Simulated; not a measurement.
# P on Mo(110): change of the work function, part 2 of 4

Wanted: Δφ(θ) for P/Mo(110), starting from the hollow site.

Plane-wave DFT, PBE, built-in PAW.

So far, work function, upper face (eV): step 2 (the clean slab) 4.60.

## Step 3: Adsorbate added, k-mesh 4×4×1, coverage 0.111 ML

System of this step: Mo36P (P/Mo(110)). The cell holds 37 atoms: 36 Mo and 1 P. Cell: a = 8.184 Å, b = 8.184 Å, c = 26.844 Å, α = 90.0°, β = 90.0°, γ = 70.5°. Vacuum lies along c.

The clean slab as it ended is repeated in the plane and the adsorbate is set on one face; the cell's size fixes the coverage, and the k-mesh shrinks with it to keep the sampling density about even. Adsorbate and upper layers relax, since the dipole depends on the height.

File input.yaml:

```yaml
crystal:
  lattice:
    - [6.6821590821, -4.725, 0.0]
    - [6.6821590821, 4.725, 0.0]
    - [0.0, 0.0, 26.8441654848]
  atoms:
    - { symbol: Mo, position: [0.0, 0.0, 0.3352683847] }
    - { symbol: Mo, position: [0.1666666667, 0.1666666667, 0.4182430766] }
    - { symbol: Mo, position: [0.0, 0.0, 0.5020460078] }
    - { symbol: Mo, position: [0.1666666667, 0.1666666667, 0.5819945442] }
    - { symbol: Mo, position: [0.0, 0.3333333333, 0.3352683847] }
    - { symbol: Mo, position: [0.1666666667, 0.5, 0.4182430766] }
    - { symbol: Mo, position: [0.0, 0.3333333333, 0.5020460078] }
    - { symbol: Mo, position: [0.1666666667, 0.5, 0.5819945442] }
    - { symbol: Mo, position: [0.0, 0.6666666667, 0.3352683847] }
    - { symbol: Mo, position: [0.1666666667, 0.8333333333, 0.4182430766] }
    - { symbol: Mo, position: [0.0, 0.6666666667, 0.5020460078] }
    - { symbol: Mo, position: [0.1666666667, 0.8333333333, 0.5819945442] }
    - { symbol: Mo, position: [0.3333333333, 0.0, 0.3352683847] }
    - { symbol: Mo, position: [0.5, 0.1666666667, 0.4182430766] }
    - { symbol: Mo, position: [0.3333333333, 0.0, 0.5020460078] }
    - { symbol: Mo, position: [0.5, 0.1666666667, 0.5819945442] }
    - { symbol: Mo, position: [0.3333333333, 0.3333333333, 0.3352683847] }
    - { symbol: Mo, position: [0.5, 0.5, 0.4182430766] }
    - { symbol: Mo, position: [0.3333333333, 0.3333333333, 0.5020460078] }
    - { symbol: Mo, position: [0.5, 0.5, 0.5819945442] }
    - { symbol: Mo, position: [0.3333333333, 0.6666666667, 0.3352683847] }
    - { symbol: Mo, position: [0.5, 0.8333333333, 0.4182430766] }
    - { symbol: Mo, position: [0.3333333333, 0.6666666667, 0.5020460078] }
    - { symbol: Mo, position: [0.5, 0.8333333333, 0.5819945442] }
    - { symbol: Mo, position: [0.6666666667, 0.0, 0.3352683847] }
    - { symbol: Mo, position: [0.8333333333, 0.1666666667, 0.4182430766] }
    - { symbol: Mo, position: [0.6666666667, 0.0, 0.5020460078] }
    - { symbol: Mo, position: [0.8333333333, 0.1666666667, 0.5819945442] }
    - { symbol: Mo, position: [0.6666666667, 0.3333333333, 0.3352683847] }
    - { symbol: Mo, position: [0.8333333333, 0.5, 0.4182430766] }
    - { symbol: Mo, position: [0.6666666667, 0.3333333333, 0.5020460078] }
    - { symbol: Mo, position: [0.8333333333, 0.5, 0.5819945442] }
    - { symbol: Mo, position: [0.6666666667, 0.6666666667, 0.3352683847] }
    - { symbol: Mo, position: [0.8333333333, 0.8333333333, 0.4182430766] }
    - { symbol: Mo, position: [0.6666666667, 0.6666666667, 0.5020460078] }
    - { symbol: Mo, position: [0.8333333333, 0.8333333333, 0.5819945442] }
    - { symbol: P, position: [0.28, 0.28, 0.6647316153] }
kpoints:
  mp_grid: { grid: [4, 4, 1] }
hamiltonian:
  xc: pbe
scf:
  occupations: { method: fermi_dirac, width: 0.1 }
  convergence: { dr2_threshold: 1.0e-08 }
efield:
  axis: 3
  dipole_correction: true
  ramp_position: 0.97
  ramp_width: 0.06
relax:
  f_tol: 0.02
  max_steps: 60
  constraints:
    - { sites: [0, 1, 4, 5, 8, 9, 12, 13, 16, 17, 20, 21, 24, 25, 28, 29, 32, 33] }
output:
  write_potential: true
  write_density: true
  volumetric_format: npy
```

The run is started by

```sh
$ dft run input.yaml --threads 4 --pin off --max-ram 16384MiB --backend cpu --events-out ev --progress --plain --runs-dir out
```

Numbers of over 12 decimals in the logs are rounded to 6 here.

The program printed:

```text
[...]
Crystal: 37 atoms, lattice volume = 1695.113 Å³
Basis set: ecut = 420 eV, 33149 PW (Γ), exchange–correlation on 120×120×360 points (8 copies of the dense FFT grid, shifted against one another)
Bands: 306, of which v1, the nominal top of the filled ones, is band 255 counted from 1 (254 counted from 0)
Symmetry: 2 space group operations
[...]
k-points: 7 of 16 (time reversal used)
[...]
SCF iter   1: F=—  HF=-179151.603573 eV  |F-HF|=—  |Δ(HF+E_count)|=         —  Δρ=3.93e-3  dr2=1.30e0  ethr=1.77e-3  p=-0.028 e·Å  D=-3.01e-3 V/Å  ΔV_dip=0.08 eV  dr2_dipole=4.55e-2  V_vac-E_F(+/−)=4.91/4.83 eV  ⟨swp⟩=10.3  Hψ=11048  notcnv=0
[...]
SCF iter  10: F=-179151.563712 eV  HF=-179151.563712 eV  |F-HF|=8.67e-9  |Δ(HF+E_count)|=   3.15e-8  Δρ=3.22e-7  dr2=4.10e-9  ethr=1.96e-12  p=-0.119 e·Å  D=-1.27e-2 V/Å  ΔV_dip=0.34 eV  dr2_dipole=2.42e-10  V_vac-E_F(+/−)=5.02/4.68 eV  ⟨swp⟩=10.4  Hψ=14840  notcnv=0
SCF 1 converged in 10 iterations: F = -179151.563712 eV  dr2 = 4.10e-9
[...]
relax step   1: F+E_penalty+E_count = -179151.56371182 eV  Δ(F+E_penalty+E_count) = +0.000e0 eV  max|allowed force component| = 3.381e0 eV/Å  Δτ_max = 0.0000 Å  (10 SCF iters, accepted)
[...]
SCF iter   9: F=-179152.317631 eV  HF=-179152.317631 eV  |F-HF|=3.81e-8  |Δ(HF+E_count)|=   9.00e-8  Δρ=5.31e-7  dr2=7.89e-9  ethr=1.96e-12  p=-0.095 e·Å  D=-1.02e-2 V/Å  ΔV_dip=0.27 eV  dr2_dipole=1.18e-12  V_vac-E_F(+/−)=4.95/4.68 eV  ⟨swp⟩=8.7  Hψ=16527  notcnv=0
SCF 2 converged in 9 iterations: F = -179152.317631 eV  dr2 = 7.89e-9
[...]
relax step   2: F+E_penalty+E_count = -179152.31763060 eV  Δ(F+E_penalty+E_count) = -7.539e-1 eV  max|allowed force component| = 1.986e0 eV/Å  Δτ_max = 0.1949 Å  (9 SCF iters, accepted)
SCF iter   1: F=—  HF=-179152.633423 eV  |F-HF|=—  |Δ(HF+E_count)|=         —  Δρ=2.12e-3  dr2=1.68e-1  ethr=3.88e-4  p=-0.095 e·Å  D=-1.02e-2 V/Å  ΔV_dip=0.27 eV  dr2_dipole=7.42e-3  V_vac-E_F(+/−)=4.95/4.68 eV  ⟨swp⟩=5.1  Hψ=5080  notcnv=0
[...]
SCF iter   9: F=-179152.609294 eV  HF=-179152.609294 eV  |F-HF|=3.59e-8  |Δ(HF+E_count)|=   6.92e-8  Δρ=4.22e-7  dr2=4.45e-9  ethr=1.96e-12  p=-0.067 e·Å  D=-7.13e-3 V/Å  ΔV_dip=0.19 eV  dr2_dipole=1.04e-10  V_vac-E_F(+/−)=4.86/4.67 eV  ⟨swp⟩=10.9  Hψ=15750  notcnv=0
SCF 3 converged in 9 iterations: F = -179152.609294 eV  dr2 = 4.45e-9
relax step   3: F+E_penalty+E_count = -179152.60929363 eV  Δ(F+E_penalty+E_count) = -2.917e-1 eV  max|allowed force component| = 6.807e-1 eV/Å  Δτ_max = 0.1948 Å  (9 SCF iters, accepted)
[...]
relax step   4: F+E_penalty+E_count = -179152.74553595 eV  Δ(F+E_penalty+E_count) = -1.362e-1 eV  max|allowed force component| = 5.530e-1 eV/Å  Δτ_max = 0.1949 Å  (9 SCF iters, accepted)
[...]
relax step   5: F+E_penalty+E_count = -179152.83369453 eV  Δ(F+E_penalty+E_count) = -8.816e-2 eV  max|allowed force component| = 3.117e-1 eV/Å  Δτ_max = 0.2000 Å  (9 SCF iters, accepted)
[...]
relax step   6: F+E_penalty+E_count = -179152.87044275 eV  Δ(F+E_penalty+E_count) = -3.675e-2 eV  max|allowed force component| = 3.062e-2 eV/Å  Δτ_max = 0.2000 Å  (9 SCF iters, accepted)
SCF iter   1: F=—  HF=-179152.869742 eV  |F-HF|=—  |Δ(HF+E_count)|=         —  Δρ=2.54e-4  dr2=1.83e-3  ethr=4.39e-6  p=-0.046 e·Å  D=-4.87e-3 V/Å  ΔV_dip=0.13 eV  dr2_dipole=4.13e-6  V_vac-E_F(+/−)=4.80/4.67 eV  ⟨swp⟩=3.3  Hψ=3697  notcnv=0
[...]
SCF iter   7: F=-179152.870810 eV  HF=-179152.870810 eV  |F-HF|=1.66e-8  |Δ(HF+E_count)|=   5.36e-8  Δρ=3.33e-7  dr2=2.85e-9  ethr=1.96e-12  p=-0.045 e·Å  D=-4.84e-3 V/Å  ΔV_dip=0.13 eV  dr2_dipole=8.12e-12  V_vac-E_F(+/−)=4.80/4.67 eV  ⟨swp⟩=8.4  Hψ=16170  notcnv=0
SCF 7 converged in 7 iterations: F = -179152.870810 eV  dr2 = 2.85e-9
relax step   7: F+E_penalty+E_count = -179152.87081027 eV  Δ(F+E_penalty+E_count) = -3.675e-4 eV  max|allowed force component| = 1.637e-2 eV/Å  Δτ_max = 0.0192 Å  (7 SCF iters, accepted)
NSCF: frozen V_eff on 7 k-points
[...]
SCF converged after 7 iterations
Free energy (F): -179152.870810 eV
[...]
Internal energy: -179151.850502 eV  (E = F + TS)
E sigma→0 (E₀):  -179152.360656 eV
Entropy (-TS):   -1.020309 eV (-27.576 meV/atom)
Fermi energy:    4.051643 eV
Dipole field:    D = -0.004837 V/Å  (p = -0.045312 e·Å, saw-weighted, corrected)
Work function:   Φ+ = 4.8009 eV   Φ− = 4.6711 eV
[...]
--- Forces (eV/Å), atoms counted from 1 ---
  atom   1  Mo    -0.03722213     0.00000000     0.52969253
  atom   2  Mo     0.02930131     0.00000000    -0.42141238
  atom   3  Mo     0.00769461     0.00000000     0.00448555
  atom   4  Mo    -0.00297583     0.00000000    -0.01636968
  atom   5  Mo    -0.01322134    -0.01701683     0.50592405
  atom   6  Mo     0.00051083    -0.00632270    -0.47737356
  atom   7  Mo    -0.00327548     0.01514356    -0.00473886
  atom   8  Mo    -0.00136671     0.00411715     0.00672100
  atom   9  Mo    -0.00010031    -0.03509092     0.47590550
  atom  10  Mo     0.11843085    -0.02130519    -0.58264400
  atom  11  Mo    -0.00125192    -0.00819914     0.00030066
  atom  12  Mo     0.00085284    -0.00265095     0.00805073
  atom  13  Mo    -0.01322134     0.01701683     0.50592405
  atom  14  Mo     0.00051083     0.00632270    -0.47737356
  atom  15  Mo    -0.00327548    -0.01514356    -0.00473886
  atom  16  Mo    -0.00136671    -0.00411715     0.00672100
  atom  17  Mo    -0.00051683     0.00000000     0.51202037
  atom  18  Mo    -0.02740859     0.00000000    -0.42292976
  atom  19  Mo    -0.00660733     0.00000000     0.00025677
  atom  20  Mo     0.00035473     0.00000000    -0.00040677
  atom  21  Mo     0.01333396    -0.01687980     0.50619459
  atom  22  Mo    -0.11771827     0.02230202    -0.58212171
  atom  23  Mo    -0.00249330     0.00580258    -0.00299864
  atom  24  Mo     0.00409675     0.00253049     0.00781714
  atom  25  Mo    -0.00010031     0.03509092     0.47590550
  atom  26  Mo     0.11843085     0.02130519    -0.58264400
  atom  27  Mo    -0.00125192     0.00819914     0.00030066
  atom  28  Mo     0.00085284     0.00265095     0.00805073
  atom  29  Mo     0.01333396     0.01687980     0.50619459
  atom  30  Mo    -0.11771827    -0.02230202    -0.58212171
  atom  31  Mo    -0.00249330    -0.00580258    -0.00299864
  atom  32  Mo     0.00409675    -0.00253049     0.00781714
  atom  33  Mo     0.03742144     0.00000000     0.52953374
  atom  34  Mo    -0.00161964     0.00000000    -0.41527084
  atom  35  Mo     0.00308086     0.00000000    -0.00150468
  atom  36  Mo     0.00183261     0.00000000    -0.01427049
  atom  37  P      0.00108746     0.00000000    -0.00589781
  max |Σ_I F_I| component: 1.85e-5 eV/Å
--- Band table (eV; the first three rows and the last of 7) ---
  k-point 0: bands = [... 251 lower, 4.0603, 4.0764, 4.1966, 4.2585, 4.3551, 4.3679, 4.4444, 4.5834, ... 47 higher]
  k-point 1: bands = [... 251 lower, 3.9731, 4.0076, 4.1957, 4.2582, 4.3335, 4.3973, 4.4456, 4.4793, ... 47 higher]
  k-point 2: bands = [... 251 lower, 3.9832, 4.0385, 4.0848, 4.1198, 4.1316, 4.2854, 4.2918, 4.3510, ... 47 higher]
  k-point 6: bands = [... 251 lower, 3.5528, 3.5714, 3.5864, 3.6399, 3.6441, 3.8256, 3.8322, 3.8860, ... 47 higher]
--- Relaxed structure (7 steps of the walk, 7 accepted, 0 SCFs on fresh bases) ---
  F+E_penalty+E_count = -179152.87081027 eV   max|allowed force component| = 1.637e-2 eV/Å
  atoms:
    - { symbol: Mo, position: [0.0, 0.0, 0.335268] }
    - { symbol: Mo, position: [0.1666666667, 0.1666666667, 0.4182430766] }
    - { symbol: Mo, position: [0.0015548, 0.0015548, 0.502510] }
    - { symbol: Mo, position: [0.170586, 0.170586, 0.585273] }
    - { symbol: Mo, position: [2.7755575615628914e-17, 0.333333, 0.335268] }
    - { symbol: Mo, position: [0.166667, 0.5, 0.4182430766] }
    - { symbol: Mo, position: [0.000273741, 0.334498, 0.502518] }
    - { symbol: Mo, position: [0.156838, 0.509871, 0.582656] }
    - { symbol: Mo, position: [0.0, 0.6666666667, 0.335268] }
    - { symbol: Mo, position: [0.166667, 0.8333333333, 0.4182430766] }
    - { symbol: Mo, position: [-0.00240439, 0.669058, 0.500785] }
    - { symbol: Mo, position: [0.167716, 0.836831, 0.581970] }
    - { symbol: Mo, position: [0.333333, 2.7755575615628914e-17, 0.335268] }
    - { symbol: Mo, position: [0.5, 0.166667, 0.4182430766] }
    - { symbol: Mo, position: [0.334498, 0.000273741, 0.502518] }
    - { symbol: Mo, position: [0.509871, 0.156838, 0.582656] }
    - { symbol: Mo, position: [0.333333, 0.333333, 0.335268] }
    - { symbol: Mo, position: [0.5, 0.5, 0.4182430766] }
    - { symbol: Mo, position: [0.333381, 0.333381, 0.501825] }
    - { symbol: Mo, position: [0.496122, 0.496122, 0.585196] }
    - { symbol: Mo, position: [0.3333333333, 0.666667, 0.335268] }
    - { symbol: Mo, position: [0.500000, 0.833333, 0.4182430766] }
    - { symbol: Mo, position: [0.332109, 0.666541, 0.502498] }
    - { symbol: Mo, position: [0.498844, 0.829834, 0.581976] }
    - { symbol: Mo, position: [0.6666666667, 0.0, 0.335268] }
    - { symbol: Mo, position: [0.8333333333, 0.166667, 0.4182430766] }
    - { symbol: Mo, position: [0.669058, -0.00240439, 0.500785] }
    - { symbol: Mo, position: [0.836831, 0.167716, 0.581970] }
    - { symbol: Mo, position: [0.666667, 0.3333333333, 0.335268] }
    - { symbol: Mo, position: [0.833333, 0.500000, 0.4182430766] }
    - { symbol: Mo, position: [0.666541, 0.332109, 0.502498] }
    - { symbol: Mo, position: [0.829834, 0.498844, 0.581976] }
    - { symbol: Mo, position: [0.6666666667, 0.6666666667, 0.335268] }
    - { symbol: Mo, position: [0.8333333333, 0.8333333333, 0.4182430766] }
    - { symbol: Mo, position: [0.665053, 0.665053, 0.502522] }
    - { symbol: Mo, position: [0.833290, 0.833290, 0.580707] }
    - { symbol: P, position: [0.333327, 0.333327, 0.646178] }
```

It took 22 min on 4 threads of Arm Neoverse V1, shared host; peak memory 9.4 GiB; 89 min of CPU time.

Relaxation path:

```
step  energy less that of the first step (eV)  largest force component (eV/Å)
   1                                   0.0000                          3.3814
   2                                  -0.7539                          1.9863
   3                                  -1.0456                          0.6807
   4                                  -1.1818                          0.5530
   5                                  -1.2700                          0.3117
   6                                  -1.3067                          0.0306
   7                                  -1.3071                          0.0164
```

The run keeps the 2 symmetry operations that it works with, so distortions that break them were not tested.

The atoms that moved most (Å):

```
atom      dx      dy      dz  length
 P37   0.713   0.000  -0.498   0.869
 Mo4   0.052   0.000   0.088   0.102
Mo20  -0.052   0.000   0.086   0.100
Mo16   0.000  -0.093   0.018   0.095
 Mo8   0.000   0.093   0.018   0.095
Mo27   0.000  -0.023  -0.034   0.041
Mo11   0.000   0.023  -0.034   0.041
Mo36  -0.001   0.000  -0.035   0.035
```

The relaxed structure:

```
Mo P
1.0
     6.68216   -4.72500    0.00000
     6.68216    4.72500    0.00000
     0.00000    0.00000   26.84417
Mo P
36 1
Direct
  0.00000 0.00000 0.33527
  0.16667 0.16667 0.41824
  0.00155 0.00155 0.50251
  0.17059 0.17059 0.58527
  0.00000 0.33333 0.33527
  0.16667 0.50000 0.41824
  0.00027 0.33450 0.50252
  0.15684 0.50987 0.58266
  0.00000 0.66667 0.33527
  0.16667 0.83333 0.41824
  0.99760 0.66906 0.50078
  0.16772 0.83683 0.58197
  0.33333 0.00000 0.33527
  0.50000 0.16667 0.41824
  0.33450 0.00027 0.50252
  0.50987 0.15684 0.58266
  0.33333 0.33333 0.33527
  0.50000 0.50000 0.41824
  0.33338 0.33338 0.50182
  0.49612 0.49612 0.58520
  0.33333 0.66667 0.33527
  0.50000 0.83333 0.41824
  0.33211 0.66654 0.50250
  0.49884 0.82983 0.58198
  0.66667 0.00000 0.33527
  0.83333 0.16667 0.41824
  0.66906 0.99760 0.50078
  0.83683 0.16772 0.58197
  0.66667 0.33333 0.33527
  0.83333 0.50000 0.41824
  0.66654 0.33211 0.50250
  0.82983 0.49884 0.58198
  0.66667 0.66667 0.33527
  0.83333 0.83333 0.41824
  0.66505 0.66505 0.50252
  0.83329 0.83329 0.58071
  0.33333 0.33333 0.64618
```

This step gave:

```yaml
energy_at_zero_smearing: -179152.3607 eV
work_function_upper_face: 4.801 eV
work_function_lower_face: 4.671 eV
dipole_along_the_normal: -0.04531 e·Å
step_between_the_vacuum_levels: 0.1298 eV
```

Running mean over 2.227 Å of the planar mean; the ramp of the sawtooth is left out. Electron's electrostatic potential energy less the Fermi level against z:

```
z (Å)  electron's electrostatic potential energy less the Fermi level (eV)
  3.5                                                                 4.67
  4.0                                                                 4.67
  4.5                                                                 4.67
  5.0                                                                 4.66
  5.5                                                                 4.63
  6.0                                                                 4.53
  6.5                                                                 4.21
  7.0                                                                 3.19
  7.5                                                               -0.148
  8.0                                                                -5.99
  8.5                                                                -10.8
  9.0                                                                -12.4
  9.5                                                                -12.6
 10.0                                                                -12.7
 10.5                                                                -12.8
 11.0                                                                -12.9
 11.5                                                                -12.9
 12.0                                                                -12.7
 12.5                                                                -12.7
 13.0                                                                -12.8
 13.5                                                                -13.0
 14.0                                                                -13.3
 14.5                                                                -13.5
 15.0                                                                -13.2
 15.5                                                                -12.8
 16.0                                                                -11.9
 16.5                                                                -8.46
 17.0                                                                -2.75
 17.5                                                                 1.43
 18.0                                                                 3.08
 18.5                                                                 3.97
 19.0                                                                 4.53
 19.5                                                                 4.73
 20.0                                                                 4.78
 20.5                                                                 4.80
 21.0                                                                 4.80
 21.5                                                                 4.80
 22.0                                                                 4.80
 22.5                                                                 4.80
 23.0                                                                 4.80
 23.5                                                                 4.80
```

The relaxation took 7 steps and lowered the energy by 1.3 eV; the largest force on the free atoms ends at 0.016 eV/Å.

The covered face has 4.80 eV, +0.20 eV against the clean one; the bare back face has moved by -0.02 eV, a measure of how thin the slab is.

[end of part 2 of 4]

[Logs are printed without paths, hosts, clocks, repeated set-up lines and the standing remarks that a program may print on its own settings, such as how far it seeks lower states.]

[Hosts, paths, dates, database ids (printed as entryN), source tags and the programs' standing remarks are cut or masked in the printed files.]

[Maps of the electrostatic potential energy from the program leave out the sawtooth potential of an applied field or a dipole correction, so their vacuum need not be flat; planar profiles and work functions include it.]
